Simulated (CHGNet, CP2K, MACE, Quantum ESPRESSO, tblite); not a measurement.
# Bulk modulus of random cubic perovskite-type alloy of BaTiO3 and PbTiO3 (40 atoms) across programs

Aim: pressure against volume for random cubic perovskite-type alloy of BaTiO3 and PbTiO3 (40 atoms), with plane waves as the reference.

Results are calculated, not measured.

### 1. Set-up

The cell holds 40 atoms (6 Pb, 8 Ti, 24 O and 2 Ba), with edges of 7.96, 7.96 and 7.96 Å. Recipe: cubic perovskite-type BaTiO3, 2 x 2 x 2 conventional cells, 6 of 8 Ba sites given to Pb at random (x = 0.750), lattice by Vegard's rule (cell 3.978, 3.978, 3.978, 90, 90, 90); not relaxed, displaced by a Gaussian of 0.02 Å. Then the atoms were relaxed with MACE MP-0b3 medium in the fixed cell.

### 2. The reference input

Quantum ESPRESSO 7.5: Kohn-Sham DFT, PBE, SSSP efficiency 1.3.0 pseudopotentials, plane waves. Its input, pw.in, for the unchanged cell:

```
&control
  calculation = 'scf'
  pseudo_dir = './pseudo'
  outdir = './tmp'
  disk_io = 'none'
  tprnfor = .true.
  tstress = .true.
/
&system
  ibrav = 0
  nat = 40
  ntyp = 4
  ecutwfc = 60
  ecutrho = 480
  nosym = .true.
  occupations = 'smearing'
  smearing = 'fd'
  degauss = 0.003675
/
&electrons
  conv_thr = 2.0e-07
  electron_maxstep = 100
  mixing_beta = 0.4
  mixing_mode = 'plain'
  diagonalization = 'david'
/
ATOMIC_SPECIES
Pb 207.200 Pb.upf
Ti 47.867 Ti.upf
O 15.999 O.upf
Ba 137.327 Ba.upf
CELL_PARAMETERS angstrom
7.95500 0.00000 0.00000
0.00000 7.95500 0.00000
0.00000 0.00000 7.95500
ATOMIC_POSITIONS crystal
Pb 0.99249 0.99233 0.02336
Ti 0.24116 0.24075 0.26169
O 0.25442 0.25364 0.99080
O 0.00370 0.24915 0.24012
[... 34 atom lines left out ...]
O 0.50390 0.75779 0.73883
O 0.75803 0.50422 0.73939
K_POINTS gamma
```

```console
$ OMP_NUM_THREADS=1 mpirun -np 2 pw.x -in pw.in > output.txt
```

It took 3.2 min on 2 MPI ranks of Arm Neoverse V1, shared host; peak memory 1.4 GiB; 6.3 min of CPU time.

It converged with an r.m.s. force component of 0.62 eV/Å and a pressure of 4.6 GPa.

### 3. Programs and settings

Every level solves the same cells as single points. CPU time is summed over a level's finished runs, on a host shared with the other runs, so it is rough; the force column is the median over cells of the r.m.s. difference of force components from the reference.

| level | basis or training data | k-points | runs finished | CPU time | peak memory (GiB) | force difference (meV/Å) |
| --- | --- | --- | --- | --- | --- | --- |
| QE, PBE | plane waves, SSSP efficiency, 60/480 Ry | Γ | 3 of 3 | 18 min | 1.4 | reference |
| CP2K double zeta, PBE | DZVP-UZH, GTH-PBE potentials, 800 Ry | Γ | 3 of 3 | - | - | 46 |
| CP2K double zeta, LDA | DZVP-MOLOPT-SR, GTH-PADE potentials, 800 Ry | Γ | 3 of 3 | - | - | 118 |
| CHGNet 0.3.0 | trained on PBE(+U) plane-wave data | - | 3 of 3 | - | - | 633 |
| MACE MP-0b3 medium | trained on PBE(+U) plane-wave data | - | 3 of 3 | - | - | 617 |

Runs without a converged result: tblite GFN1-xTB, 2 single points (crashed); tblite GFN1-xTB, 1 single point (refused). A level enters a table below only where it finished every cell that the table needs.

The reference's own r.m.s. force component runs from 569 to 673 meV/Å over these cells. MACE MP-0b3 medium relaxed the atoms, so in the cells that it relaxed its own forces are small, and its entry isn't an independent test there.

### 4. Pressure against volume

The cell is scaled evenly with fractional positions held. The unchanged volume is 12.585 Å³ an atom. Pressures in GPa:

| level | -3 % | 0 | +3 % |
| --- | --- | --- | --- |
| QE, PBE | 10.52 | 4.57 | -0.51 |
| CP2K double zeta, PBE | 12.95 | 6.76 | 1.47 |
| CP2K double zeta, LDA | -0.91 | -6.33 | -10.92 |
| CHGNet 0.3.0 | 9.75 | 4.22 | -0.60 |
| MACE MP-0b3 medium | 9.75 | 4.13 | -0.67 |

Energy less that of the unchanged cell at the same level, in meV an atom:

| level | -3 % | +3 % |
| --- | --- | --- |
| QE, PBE | 18.60 | -5.45 |
| CP2K double zeta, PBE | 23.03 | -9.49 |
| CP2K double zeta, LDA | -8.70 | 20.49 |
| CHGNet 0.3.0 | 16.14 | -4.13 |
| MACE MP-0b3 medium | 16.17 | -3.93 |

### 5. Moduli

From the three volumes nearest the unchanged one: B from the slope of pressure against ln V and from the curvature of the energy, the pressure that the slope of the energy implies, and the volume change at which the printed pressure crosses zero (a dash if it doesn't within the range).

| level | B from pressures (GPa) | B from energies (GPa) | printed pressure (GPa) | pressure from energies (GPa) | zero pressure at (%) |
| --- | --- | --- | --- | --- | --- |
| QE, PBE | 183.9 | 186.0 | 4.57 | 5.10 | +2.7 |
| CP2K double zeta, PBE | 191.2 | 191.5 | 6.76 | 6.90 | - |
| CP2K double zeta, LDA | 166.9 | 166.7 | -6.33 | -6.19 | - |
| CHGNet 0.3.0 | 172.5 | 169.8 | 4.22 | 4.30 | +2.6 |
| MACE MP-0b3 medium | 173.6 | 173.1 | 4.13 | 4.26 | +2.6 |

As a check by hand on the reference: from -3 to +3 % the pressure falls by 11.03 GPa while ln V grows by 0.0600, a ratio of 183.8 GPa.

Gap between the highest filled and the lowest empty level on the runs' k-points, in eV:

| level | -3 % | 0 | +3 % |
| --- | --- | --- | --- |
| QE, PBE | 1.76 | 1.79 | 1.82 |
| CP2K double zeta, PBE | 1.61 | 1.65 | 1.68 |
| CP2K double zeta, LDA | 1.67 | 1.70 | 1.73 |

### 6. Findings

The plane-wave reference (PBE) gives a bulk modulus of 183.9 GPa from its pressures, at a volume where its pressure is 4.57 GPa; that pressure crosses zero at +2.7 %. Other programs at PBE: CP2K double zeta, PBE 191.2 GPa (+4 %); its pressure lies +2.19 GPa from the reference's. Other functionals: CP2K double zeta, LDA 166.9 GPa (-9 %); its pressure lies -10.90 GPa from the reference's.

Learned potentials: CHGNet 0.3.0 172.5 GPa (-6 %) and MACE MP-0b3 medium 173.6 GPa (-6 %); their pressures lie -0.44 to -0.35 GPa from the reference's. The moduli are read at one volume but at unlike pressures, and a cell under tension is as a rule softer than one under compression. All slopes lie within 9 % of the reference's, while the pressures at one volume spread over 13.1 GPa, so the levels would settle at unlike volumes. Moduli from the energies run from 167 to 192 GPa, within 10 % of those from pressures. The reference's gap rises as the cell grows, from 1.76 eV at -3 % to 1.82 eV at +3 %.

Caveats: Atoms are held in fractional coordinates, so these moduli are upper bounds to relaxed ones. Three points at finite strain give rough moduli, at the given volume rather than at zero pressure. Pressures at a fixed plane-wave cutoff or in a small atom-centred basis hold some basis error. The reference samples only Γ, in a cell whose shortest periodic width is 8 Å. Spin–orbit coupling is left out, which matters for the levels of the heavy elements. The reference isn't exact: its cutoffs and mesh weren't converged further here. The learned potentials mimic data converged in k, so the sampling error of the reference's coarse mesh counts against them here, while programs on the same mesh share it. The reference has no spin polarisation, so local moments can't form. Where levels are smeared, the DFT runs use Fermi–Dirac occupations at 580 K (0.05 eV), and energies are free energies.

[Logs are printed without paths, hosts, clocks, repeated set-up lines and the standing remarks that a program may print on its own settings, such as how far it seeks lower states.]

[Hosts, paths, dates, database ids (printed as entryN), source tags and the programs' standing remarks are cut or masked in the printed files.]
